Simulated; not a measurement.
# TaN/GaN/TaC: predicting the conductance of a thicker barrier

How it was computed: unnamed code, plane waves with PAW datasets, PBE. Interfaces are relaxed in a short slab (with D3(BJ) where the barrier is layered), set between ideal electrode layers that go on as semi-infinite leads, and the zero-bias conductance G at 300 K comes from T(E) on a typed mesh. The error is the largest of the program's estimates from energy step, mesh, the leads' potential steps and neutrality; its separate bound for narrow resonances between the energies solved isn't counted and can be far larger. The lower electrode is TaN (rock salt 111), the upper TaC (rock salt 111) and the barrier GaN (wurtzite 0001), on a net of side 3.125 Å; d is the distance between the electrodes' last planes.

The runs shown:

```
planes in the barrier  d (Å)  G (S/m²)  error (%)  lead step (meV)
                    4   7.70   2.14e14         30               33
                    8  13.03   1.71e13         82               45
```

Q: A further run has 12 planes, d = 18.36 Å. Fit G ∝ exp(−βd) to the rows shown and predict its conductance.

**Worked fit.** Through two points, β = ln(2.14e14 / 1.71e13) / (13.03 − 7.70) = 2.53 / 5.33 = 0.474 Å⁻¹. From the last point shown, G = 1.71e13 × exp(−0.474 × 5.33) = 1.37e12 S/m².

What the calculation gave: The run gave 1.71e12 S/m², with an error estimate of 80 % and a lead step of 35 meV. The prediction is 0.799 times that, too low by 20 %. That lies within the runs' own error estimates, carried through the fit.

**Limits.** The interfaces are ideal, one cell wide, strained to a common net and relaxed from one registry with their symmetry kept. PBE's gaps are too small, so true decay constants are likely larger where the Fermi level lies deep in a gap. No spin-orbit coupling, phonons, disorder or image charges enter. The rows shown are chosen by tests on error estimates (under 100 to 120 %), lead steps (under 150 meV, though the program warns over 25), intact interfaces and, for fits, a steady trend in the rows shown; the data set holds 414 series of this kind, and not all pass.

Wall times in the study that this comes from, which may hold more runs than are used here (PBE, cutoff 420 eV), all on 4 threads of Intel Xeon Platinum 8375C at 2.90GHz (Ice Lake), shared host:

| run | formula | atoms | k-mesh | wall time |
| --- | --- | --- | --- | --- |
| cell relaxation | TaN | 6 | 12×12×4 | 7.5 s |
| cell relaxation | TaC | 6 | 12×12×4 | 4.8 s |
| relaxation of atoms | Ta2Ga2CN3 | 16 | 8×8×1 | 27 s |
| SCF and transmission | Ta16Ga2C7N9 | 34 | 12×12×1 | 2.1 min |
| SCF and transmission | Ta16Ga4C7N11 | 38 | 12×12×1 | 2.6 min |
| SCF and transmission | Ta16Ga6C7N13 | 42 | 12×12×1 | 3.2 min |

[Logs are printed without paths, hosts, clocks, repeated set-up lines and the standing remarks that a program may print on its own settings, such as how far it seeks lower states.]
